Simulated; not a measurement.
# MgS/KF: band offsets and transmission through a thin layer, part 2 of 5

Is the second crystal in MgS/KF a barrier for electrons, for holes, or both? The lead is MgS rock salt(001) and the layer set into it KF rock salt(001), on a common net of side 3.765 Å (+1.8 % and -1.8 % against typed lattice constants near PBE's). Layer spacings come from each crystal relaxed along the normal on that net, and the joins take the mean spacing. The first steps treat the bulk crystals alone. PBEsol has lattice constants of its own, so the true strain differs.

PBEsol DFT, plane waves, PAW files (the session's first sound run).

So far. Step 3 (The bulk crystal and its band edges, strain -0.0176 …): The searched edges give 6.12 eV, as on the mesh.

## Step 4: Relaxing along the normal, strain 0.0181, crystal MgS rock salt(001)

System of this step: MgS. The structure is tetragonal, space group I4/mmm (No. 139). The conventional cell has a = 3.765 Å, b = 3.765 Å, c = 5.164 Å, α = 90.00°, β = 90.00°, γ = 90.00°. Nearest to S lie 6 Mg at 2.58 to 2.66 Å. Nearest to Mg lie 6 S at 2.58 to 2.66 Å. Farther neighbours and most contacts between anions are not listed.

The crystal is held to the common net and relaxed along the normal.

input.yaml

```yaml
crystal:
  lattice:
    - [3.765, 0.0, 0.0]
    - [0.0, 3.765, 0.0]
    - [0.0, 0.0, 5.1638401564]
  atoms:
    - { symbol: S, position: [0.0, 0.0, 0.0] }
    - { symbol: Mg, position: [0.5, 0.5, 0.0] }
    - { symbol: S, position: [0.5, 0.5, 0.5] }
    - { symbol: Mg, position: [0.0, 0.0, 0.5] }
kpoints:
  mp_grid: { grid: [6, 6, 6] }
scf:
  occupations: { method: fixed }
  max_iter: 120
hamiltonian:
  xc: pbesol
output: {}
relax:
  f_tol: 0.01
  max_steps: 40
  cell: { fix: [a, b, angles] }
```

Command:

```sh
dft run input.yaml --threads 4 --pin off --max-ram 10240MiB --backend cpu --events-out ev --progress --plain --runs-dir out
```

Numbers of over 12 decimals in the logs are rounded to 6 here.

What it wrote:

```text
[...]
Crystal: 4 atoms, lattice volume = 73.199 Å³
Basis set: ecut = 420 eV, 1465 PW (Γ), exchange–correlation on 54×54×72 points (8 copies of the dense FFT grid, shifted against one another)
Bands: 20, of which v1, the nominal top of the filled ones, is band 16 counted from 1 (15 counted from 0)
Symmetry: 32 space group operations
[...]
k-points: 40 of 216
[...]
SCF iter   1: F=—  HF=-5599.787312 eV  |F-HF|=—  |Δ(HF+E_count)|=         —  Δρ=3.76e-3  dr2=1.53e-2  ethr=1.77e-3  ⟨swp⟩=5.0  Hψ=3295  notcnv=0  defer=78
[...]
SCF iter   6: F=-5599.779666 eV  HF=-5599.779666 eV  |F-HF|=3.15e-8  |Δ(HF+E_count)|=   2.10e-6  Δρ=7.94e-6  dr2=7.30e-8  ethr=3.13e-10  ⟨swp⟩=3.3  Hψ=3061  notcnv=0
SCF 1 converged in 6 iterations: F = -5599.779666 eV  dr2 = 7.30e-8
[...]
relax step   1: F+E_penalty+E_count = -5599.77966629 eV  Δ(F+E_penalty+E_count) = +0.000e0 eV  max|allowed force component| = 3.994e-30 eV/Å  Δτ_max = 0.0000 Å  P = -3.432 GPa  Ω = 73.199 Å³  fix = [a, b, alpha, beta, gamma]  reactions: a -4.318, b -4.318 GPa  (6 SCF iters, dr2 threshold 1.00e-7 eV, accepted)
Crystal: 4 atoms, lattice volume = 72.752 Å³
[...]
SCF iter   1: F=—  HF=-5599.782992 eV  |F-HF|=—  |Δ(HF+E_count)|=         —  Δρ=4.07e-4  dr2=1.49e-4  ethr=2.15e-7  ⟨swp⟩=3.1  Hψ=4033  notcnv=0  defer=40
[...]
eigensolver tolerance schedule calibrated: the retry pair's looser diagonalisation under-reported the residual by θ = 0.54 (0.13/decade); ethr = c·dr2/N_el runs at the constant in force after the calibration composes with the one it found (an armed cap, an earlier calibration), c = 5.9e-2
[...]
SCF iter   2: F=—  HF=-5599.783059 eV  |F-HF|=—  |Δ(HF+E_count)|=   6.68e-5  Δρ=2.37e-4  dr2=5.30e-5  ethr=2.15e-7  ⟨swp⟩=2.4  Hψ=1051  notcnv=0  defer=40
[...]
SCF iter   4: F=-5599.783041 eV  HF=-5599.783041 eV  |F-HF|=1.03e-8  |Δ(HF+E_count)|=   3.84e-8  Δρ=9.49e-6  dr2=5.04e-8  ethr=7.43e-10  ⟨swp⟩=4.0  Hψ=2518  notcnv=0
SCF 2 converged in 4 iterations: F = -5599.783041 eV  dr2 = 5.04e-8
relax step   2: F+E_penalty+E_count = -5599.78304140 eV  Δ(F+E_penalty+E_count) = -3.375e-3 eV  max|allowed force component| = 9.910e-30 eV/Å  Δτ_max = 0.0000 Å  P = -2.976 GPa  Ω = 72.752 Å³  energy of the carried Pulay correction = +1.293e-5 eV  fix = [a, b, alpha, beta, gamma]  reactions: a -4.095, b -4.095 GPa  (4 SCF iters, dr2 threshold 4.00e-7 eV, accepted)
Crystal: 4 atoms, lattice volume = 72.393 Å³
Basis set: ecut = 420 eV, 1417 PW (Γ), exchange–correlation on 54×54×72 points (8 copies of the dense FFT grid, shifted against one another)
[...]
SCF iter   4: F=-5599.783832 eV  HF=-5599.783832 eV  |F-HF|=5.68e-9  |Δ(HF+E_count)|=   3.64e-8  Δρ=7.61e-6  dr2=3.22e-8  ethr=8.70e-10  ⟨swp⟩=4.0  Hψ=2516  notcnv=0
SCF 3 converged in 4 iterations: F = -5599.783832 eV  dr2 = 3.22e-8
relax step   3: F+E_penalty+E_count = -5599.78383212 eV  Δ(F+E_penalty+E_count) = -7.907e-4 eV  max|allowed force component| = 7.765e-30 eV/Å  Δτ_max = 0.0000 Å  P = -2.591 GPa  Ω = 72.393 Å³  energy of the carried Pulay correction = +2.337e-5 eV  fix = [a, b, alpha, beta, gamma]  reactions: a -3.911, b -3.911 GPa  (4 SCF iters, dr2 threshold 4.00e-7 eV, accepted)
[...]
relax step   4: F+E_penalty+E_count = -5599.78383493 eV  Δ(F+E_penalty+E_count) = -2.815e-6 eV  max|allowed force component| = 1.136e-29 eV/Å  Δτ_max = 0.0000 Å  P = -2.616 GPa  Ω = 72.416 Å³  energy of the carried Pulay correction = +2.270e-5 eV  fix = [a, b, alpha, beta, gamma]  reactions: a -3.923, b -3.923 GPa  (3 SCF iters, dr2 threshold 6.34e-9 eV, accepted)
[...]
SCF iter   1: F=—  HF=-5599.783708 eV  |F-HF|=—  |Δ(HF+E_count)|=         —  Δρ=6.25e-6  dr2=6.58e-9  ethr=3.91e-7  ⟨swp⟩=3.0  Hψ=5228  notcnv=0  defer=80
eigensolver tolerance schedule: the retry pair's looser diagonalisation over-reported the residual by 18997.00 of it (diagonalisation noise at an unbounded share of the residual, at the tolerance the schedule requests for it); recorded, not acted on — ethr = c·dr2/N_el stays at c = 1.0e-1
[...]
SCF iter   2: F=—  HF=-5599.783813 eV  |F-HF|=—  |Δ(HF+E_count)|=   1.05e-4  Δρ=2.72e-6  dr2=1.56e-9  ethr=2.06e-11  ⟨swp⟩=3.2  Hψ=1763  notcnv=0  defer=77
[...]
SCF iter   4: F=-5599.783813 eV  HF=-5599.783813 eV  |F-HF|=9.09e-13  |Δ(HF+E_count)|=  5.24e-10  Δρ=1.22e-7  dr2=1.11e-11  ethr=1.00e-12  ⟨swp⟩=3.0  Hψ=3392  notcnv=0
SCF 5 converged in 4 iterations: F = -5599.783813 eV  dr2 = 1.11e-11
relax step   5: F+E_penalty+E_count = -5599.78381304 eV  Δ(F+E_penalty+E_count) = +2.189e-5 eV  max|allowed force component| = 9.392e-30 eV/Å  Δτ_max = 0.0000 Å  P = -2.616 GPa  Ω = 72.416 Å³  fix = [a, b, alpha, beta, gamma]  reactions: a -3.923, b -3.923 GPa  stress off target by 1.37e-3 GPa on what of the cell is left free  SCF on the basis re-selected at this cell (its energy is not comparable with the rows above)  (4 SCF iters)
[...]
SCF converged after 4 iterations
Free energy (F): -5599.783813 eV
[...]
Internal energy: -5599.783813 eV  (E = F + TS)
E sigma→0 (E₀):  -5599.783813 eV
Fermi energy:    6.078647 eV
[...]
--- Stress (GPa, compression-positive) ---
       -3.923064      -0.000000       0.000000
       -0.000000      -3.923064       0.000000
        0.000000       0.000000      -0.001372
  P = ⅓ Tr σ = -2.6158 GPa (-26.158 kbar)
--- Relaxed structure (4 steps of the walk, 4 accepted, 1 SCFs on fresh bases) ---
[...]
cell:  # Å, volume = 72.4156 Å³
    - [3.765, 0, 0.0]
    - [0, 3.765, 0.0]
    - [0.0, 0.0, 5.108604]
  atoms:
    - { symbol: S, position: [0, 0, 0.0] }
    - { symbol: Mg, position: [0.5, 0.5, 0.0] }
    - { symbol: S, position: [0.5, 0.5, 0.5] }
    - { symbol: Mg, position: [0, 0, 0.5] }
```

Wall time 2.5 s (4 threads of Arm Neoverse V2, shared host); peak memory 0.38 GiB.

Step by step:

| step | energy less that of the first step (eV) | largest force component (eV/Å) | pressure (GPa) | volume (Å³) |
| --- | --- | --- | --- | --- |
| 1 | 0.0000 | 0.0000 | -3.43 | 73.20 |
| 2 | -0.0034 | 0.0000 | -2.98 | 72.75 |
| 3 | -0.0042 | 0.0000 | -2.59 | 72.39 |
| 4 | -0.0042 | 0.0000 | -2.62 | 72.42 |
| 5* | -0.0041 | 0.0000 | -2.62 | 72.42 |

Relaxation steps marked * repeat the geometry before them on a plane-wave basis chosen anew for their cell, so energy and pressure can jump there.

The run keeps the 32 symmetry operations that it works with, so distortions that break them were not tested.

| conventional cell, symmetrised | before | after | change |
| --- | --- | --- | --- |
| a (Å) | 3.765 | 3.765 | +0.0 % |
| b (Å) | 3.765 | 3.765 | +0.0 % |
| c (Å) | 5.164 | 5.109 | -1.1 % |
| volume (Å³/atom) | 18.30 | 18.10 | -1.1 % |

The relaxed structure:

```cif
data_structure
_symmetry_space_group_name_H-M 'P 1'
_symmetry_Int_Tables_number 1
_cell_length_a 3.7650
_cell_length_b 3.7650
_cell_length_c 5.1086
_cell_angle_alpha 90.000
_cell_angle_beta 90.000
_cell_angle_gamma 90.000
_cell_volume 72.42
loop_
_atom_site_label
_atom_site_type_symbol
_atom_site_fract_x
_atom_site_fract_y
_atom_site_fract_z
_atom_site_occupancy
S1 S 0.00000 0.00000 0.00000 1
Mg2 Mg 0.50000 0.50000 0.00000 1
S3 S 0.50000 0.50000 0.50000 1
Mg4 Mg 0.00000 0.00000 0.50000 1
```

This step gave:

```
free energy  : -5599.7838 eV
Fermi energy : 6.079 eV
pressure     : -2.616 GPa
```

The cell shrank by 1.1 % in volume.

## Step 5: The bulk crystal and its band edges, strain 0.0181, crystal MgS rock salt(001)

The band edges of the next crystal.

Changes to input.yaml since step 4:

```diff
@@ -4,3 +4,3 @@
     - [0.0, 3.765, 0.0]
-    - [0.0, 0.0, 5.1638401564]
+    - [0.0, 0.0, 5.1086043994]
   atoms:
@@ -12,2 +12,3 @@
   mp_grid: { grid: [6, 6, 6] }
+  band_path: { path: [VBM, CBM], npoints: 24 }
 scf:
@@ -17,6 +18,7 @@
   xc: pbesol
-output: {}
-relax:
-  f_tol: 0.01
-  max_steps: 40
-  cell: { fix: [a, b, angles] }
+output:
+  eigenvalues: true
+checkpoint:
+  write: MgS.run
+  compress: false
+  write_wavefunctions: false
```

What it wrote:

```text
[...]
Crystal: 4 atoms, lattice volume = 72.416 Å³
Basis set: ecut = 420 eV, 1433 PW (Γ)
Bands: 20, of which v1, the nominal top of the filled ones, is band 16 counted from 1 (15 counted from 0)
Symmetry: 32 space group operations
[...]
k-points: 40 of 216
[...]
SCF iter   1: F=—  HF=-5599.791524 eV  |F-HF|=—  |Δ(HF+E_count)|=         —  Δρ=3.81e-3  dr2=1.54e-2  ethr=1.77e-3  ⟨swp⟩=4.9  Hψ=3337  notcnv=0  defer=78
[...]
SCF iter   6: F=-5599.783785 eV  HF=-5599.783785 eV  |F-HF|=1.22e-8  |Δ(HF+E_count)|=   1.64e-6  Δρ=6.53e-6  dr2=4.62e-8  ethr=3.13e-10  ⟨swp⟩=3.6  Hψ=2984  notcnv=0
SCF 1 converged in 6 iterations: F = -5599.783785 eV  dr2 = 4.62e-8
[...]
SCF converged after 6 iterations
Free energy (F): -5599.783785 eV
[...]
Internal energy: -5599.783785 eV  (E = F + TS)
E sigma→0 (E₀):  -5599.783785 eV
Fermi energy:    6.078738 eV
[...]
--- Band table (eV; the first three rows and the last of 40) ---
  k-point 0: bands = [... 12 lower, 4.2572, 5.8842, 6.0787, 6.0787, 8.5500, 9.4002, 10.2347, 13.7186]
  k-point 1: bands = [... 12 lower, 4.3492, 5.3591, 5.9091, 5.9091, 8.8774, 10.0132, 10.3830, 13.5508]
  k-point 2: bands = [... 12 lower, 4.6154, 4.6154, 5.4975, 5.4975, 9.7806, 10.8241, 11.0817, 12.5008]
  k-point 39: bands = [... 12 lower, 2.9217, 2.9217, 3.5124, 3.5124, 11.3574, 11.3574, 13.9702, 13.9702]
```

The job ended after 2 s (4 threads; peak memory 0.35 GiB; 6.9 s of CPU time).

This step gave:

```yaml
gap_on_the_k_mesh: 2.471 eV
gap_on_path: 2.471 eV, by band count; negative where bands overlap
```

Levels at VBM (eV): -4.14, -1.82, -1.82, -0.19, 0.00, 0.00, 2.47, 3.32, 4.16, 7.64.

The searched edges give 2.47 eV, as on the mesh.

## Step 6: Transmission through the layer, stack MgS 7 / KF 1, barrier thickness 2.6 Å

This step: PBEsol DFT, plane waves, PAW files; ballistic transmission by layer matching, the first crystal as both leads.

System of this step: MgS (7) / KF (1). The cell holds 16 atoms: 7 S, 7 Mg, 1 F and 1 K. Its edges and angles: a = 3.765 Å, b = 3.765 Å, c = 20.530 Å, α = 90.0°, β = 90.0°, γ = 90.0°. Regions: 0: MgS, 14 atoms (7 S and 7 Mg); 1: KF, 2 atoms (1 F and 1 K). The structure's axis is c.

The layer is set into the first crystal, whose middle serves as both leads. T(E) is solved over a window about the lead's gap, at the wavevectors (0, 0).

input.yaml

```yaml
crystal:
  lattice:
    - [3.765, 0.0, 0.0]
    - [0.0, 3.765, 0.0]
    - [0.0, 0.0, 20.5297662356]
  atoms:
    - { symbol: S, position: [0.0, 0.0, 0.0] }
    - { symbol: Mg, position: [0.5, 0.5, 0.0] }
    - { symbol: S, position: [0.5, 0.5, 0.1244194488] }
    - { symbol: Mg, position: [0.0, 0.0, 0.1244194488] }
    - { symbol: S, position: [0.0, 0.0, 0.2488388977] }
    - { symbol: Mg, position: [0.5, 0.5, 0.2488388977] }
    - { symbol: S, position: [0.5, 0.5, 0.3732583465] }
    - { symbol: Mg, position: [0.0, 0.0, 0.3732583465] }
    - { symbol: S, position: [0.0, 0.0, 0.4976777953] }
    - { symbol: Mg, position: [0.5, 0.5, 0.4976777953] }
    - { symbol: S, position: [0.5, 0.5, 0.6220972442] }
    - { symbol: Mg, position: [0.0, 0.0, 0.6220972442] }
    - { symbol: S, position: [0.0, 0.0, 0.746516693] }
    - { symbol: Mg, position: [0.5, 0.5, 0.746516693] }
    - { symbol: F, position: [0.5, 0.5, 0.8732583465] }
    - { symbol: K, position: [0.0, 0.0, 0.8732583465] }
kpoints:
  mp_grid: { grid: [6, 6, 1] }
scf:
  occupations: { method: fixed }
  max_iter: 120
hamiltonian:
  xc: pbesol
output:
  eigenvalues: true
  transmission:
    leads: [[6, 8]]
    kpoints: [[0.0, 0.0]]
    e_range: [-1.5, 4.5]
    de: 0.07
  write_potential: true
  write_density: true
  volumetric_format: npy
```

What it wrote:

```text
[...]
Crystal: 16 atoms, lattice volume = 291.014 Å³
Basis set: ecut = 420 eV, 5661 PW (Γ)
Bands: 80, of which v1, the nominal top of the filled ones, is band 64 counted from 1 (63 counted from 0)
Symmetry: 16 space group operations
[...]
k-points: 10 of 36
[...]
SCF iter   1: F=—  HF=-21917.214974 eV  |F-HF|=—  |Δ(HF+E_count)|=         —  Δρ=5.60e-3  dr2=1.04e-1  ethr=1.77e-3  ⟨swp⟩=4.8  Hψ=2872  notcnv=0  defer=113
[...]
SCF iter   7: F=-21917.183464 eV  HF=-21917.183464 eV  |F-HF|=3.59e-9  |Δ(HF+E_count)|=   2.92e-7  Δρ=2.54e-6  dr2=4.06e-8  ethr=7.81e-11  ⟨swp⟩=15.6  Hψ=4092  notcnv=0
SCF 1 converged in 7 iterations: F = -21917.183464 eV  dr2 = 4.06e-8
[...]
transmission: 4 of 32 steps passed
transmission: 12 of 32 steps passed
[...]
transmission: 32 of 32 steps passed
SCF converged after 7 iterations
Free energy (F): -21917.183464 eV
[...]
Internal energy: -21917.183464 eV  (E = F + TS)
E sigma→0 (E₀):  -21917.183464 eV
Fermi energy:    5.776741 eV
[...]
--- Band table (eV; the first three rows and the last of 10) ---
  k-point 0: bands = [... 60 lower, 5.4885, 5.5332, 5.7767, 5.7767, 8.2886, 8.7017, 8.9361, 9.6842, ... 12 higher]
  k-point 1: bands = [... 60 lower, 5.4542, 5.4888, 5.4964, 5.7353, 8.9674, 9.3453, 9.4931, 10.2051, ... 12 higher]
  k-point 2: bands = [... 60 lower, 5.2504, 5.4146, 5.4256, 5.5460, 9.7911, 10.1697, 10.1751, 10.4835, ... 12 higher]
  k-point 9: bands = [... 60 lower, 4.1186, 4.2397, 4.2397, 4.7672, 8.1862, 8.7929, 8.8889, 9.3387, ... 12 higher]
--- Transmission ---
  basis      : 121 plane waves across, 32 finite elements along
  points     : 1, as listed
  energies   : 86 from -1.500000 to 4.450000 eV about the Fermi level, 0.070000 eV apart; the leads are filled to 1.204743 eV, and channels, transmission and decay are at 1.230000 eV
  crystal 0  : S1Mg1, at the sites [6, 8], period 2.5543 Å, over 17.88 Å; its Hamiltonian steps by up to 4.4 meV
    offset         : up to 0.0000 Å between an atom of the period and one for which it stands
    channels       : 0.000000e0 a spin
    conductance    : none, the energies end too early or step too widely for 300 K: set another output.transmission.e_range or a lower de, or, where they end at an eighth of basis.ecutwfc, a higher one
    slowest decay  : 0.2253 /Å at (0.0000, 0.0000)
  junction   : crystal 0 to crystal 0, 8.24 to 26.22 Å
    transmission   : 0.000000e0 a spin
[...]
```

Run time: 7.5 s. Hardware: 4 threads; peak memory 0.84 GiB.

A gap read on the k-mesh alone can miss the band edges.

Numbers from this step:

* free energy: -21917.1835 eV
* Fermi energy: 5.777 eV
* gap on the k-mesh: 2.409 eV
* potential step in the lower lead: 4.4 meV
* slowest decay in the lead, at its filling level: 0.2253 Å⁻¹

One spin. Transmission, mean over the listed wavevectors against energy, zero at the highest filled level on the SCF mesh:

| energy (eV) | transmission, mean over the listed wavevectors |
| --- | --- |
| -1.5000 | 0.802 |
| -1.2200 | 0.818 |
| -1.0100 | 0.792 |
| -0.7300 | 0.717 |
| -0.5200 | 0.606 |
| -0.2400 | 0.300 |
| -0.0300 | 0.0128 |
| 0.2500 | 0 |
| 0.5300 | 0 |
| 0.7400 | 0 |
| 1.0200 | 0 |
| 1.2300 | 0 |
| 1.5100 | 0 |
| 1.7200 | 0 |
| 2.0000 | 0 |
| 2.2800 | 0 |
| 2.4900 | 0 |
| 2.7700 | 0.473 |
| 2.9800 | 0.564 |
| 3.2600 | 0.982 |
| 3.4700 | 0.533 |
| 3.7500 | 0.444 |
| 4.0300 | 0.394 |
| 4.2400 | 0.364 |

Lower lead, k parallel (0, 0); values up to 1.5 1/Å, a degenerate pair printed once or twice; energies at which all values exceed this have no row. The Im kz of the slowest decaying states by energy, zero at the highest filled level on the SCF mesh:

| energy (eV) | decay 1 (Å⁻¹) | decay 2 (Å⁻¹) | decay 3 (Å⁻¹) | decay 4 (Å⁻¹) |
| --- | --- | --- | --- | --- |
| -1.500 | 0.644 | 1.25 | - | - |
| -1.010 | 0.612 | 1.20 | - | - |
| -0.520 | 0.575 | 1.14 | - | - |
| -0.030 | 0.0667 | 0.534 | 1.08 | - |
| 0.530 | 0.182 | 0.297 | 0.480 | 1.01 |
| 1.020 | 0.218 | 0.402 | 0.423 | 0.945 |
| 1.510 | 0.230 | 0.354 | 0.463 | 0.871 |
| 2.000 | 0.224 | 0.263 | 0.501 | 0.791 |
| 2.490 | 0.0987 | 0.200 | 0.524 | 0.700 |
| 2.980 | 0.149 | 0.536 | 0.596 | 1.43 |
| 3.470 | 0.468 | 0.539 | 1.38 | 1.46 |
| 4.030 | 0.250 | 0.532 | 1.32 | 1.43 |

Lower lead, k parallel (0, 0). Re kz of states that move upwards against energy, zero at the highest filled level on the SCF mesh:

| energy (eV) | channel 1 (Å⁻¹) | channel 2 (Å⁻¹) | channel 3 (Å⁻¹) |
| --- | --- | --- | --- |
| -1.50 | -0.907 | -0.907 | -0.386 |
| -1.29 | -0.776 | -0.776 | -0.344 |
| -1.08 | -0.670 | -0.670 | -0.302 |
| -0.87 | -0.575 | -0.575 | -0.259 |
| -0.66 | -0.485 | -0.485 | -0.213 |
| -0.45 | -0.395 | -0.395 | -0.163 |
| -0.24 | -0.297 | -0.297 | -0.0997 |
| -0.03 | -0.175 | -0.175 | - |
| 0.11 | - | - | - |
| 0.32 | - | - | - |
| 0.53 | - | - | - |
| 0.74 | - | - | - |
| 0.95 | - | - | - |
| 1.16 | - | - | - |
| 1.37 | - | - | - |
| 1.58 | - | - | - |
| 1.79 | - | - | - |
| 2.00 | - | - | - |
| 2.21 | - | - | - |
| 2.42 | - | - | - |
| 2.63 | -1.14 | - | - |
| 2.84 | -1.04 | - | - |
| 2.98 | -0.999 | - | - |
| 3.19 | -0.945 | - | - |
| 3.40 | -0.898 | - | - |
| 3.61 | -0.855 | 0.108 | - |
| 3.82 | -0.816 | 0.161 | - |
| 4.03 | -0.779 | 0.205 | - |
| 4.24 | -0.742 | 0.244 | - |
| 4.45 | -0.993 | -0.707 | 0.282 |

At the listed wavevectors the lead's channels close after +0.04 eV and open again at +2.63 eV (grid energies). At +2.83 eV, 0.2 eV over the upper of these grid energies, the mean transmission is 0.48, and at -0.16 eV it is 0.15. In the worse lead the potential repeats within 4.4 meV, which the program lets pass.

(Part 2 of 5 ends here.)

[Logs are printed without paths, hosts, clocks, repeated set-up lines and the standing remarks that a program may print on its own settings, such as how far it seeks lower states.]

[Hosts, paths, dates, database ids (printed as entryN), source tags and the programs' standing remarks are cut or masked in the printed files.]
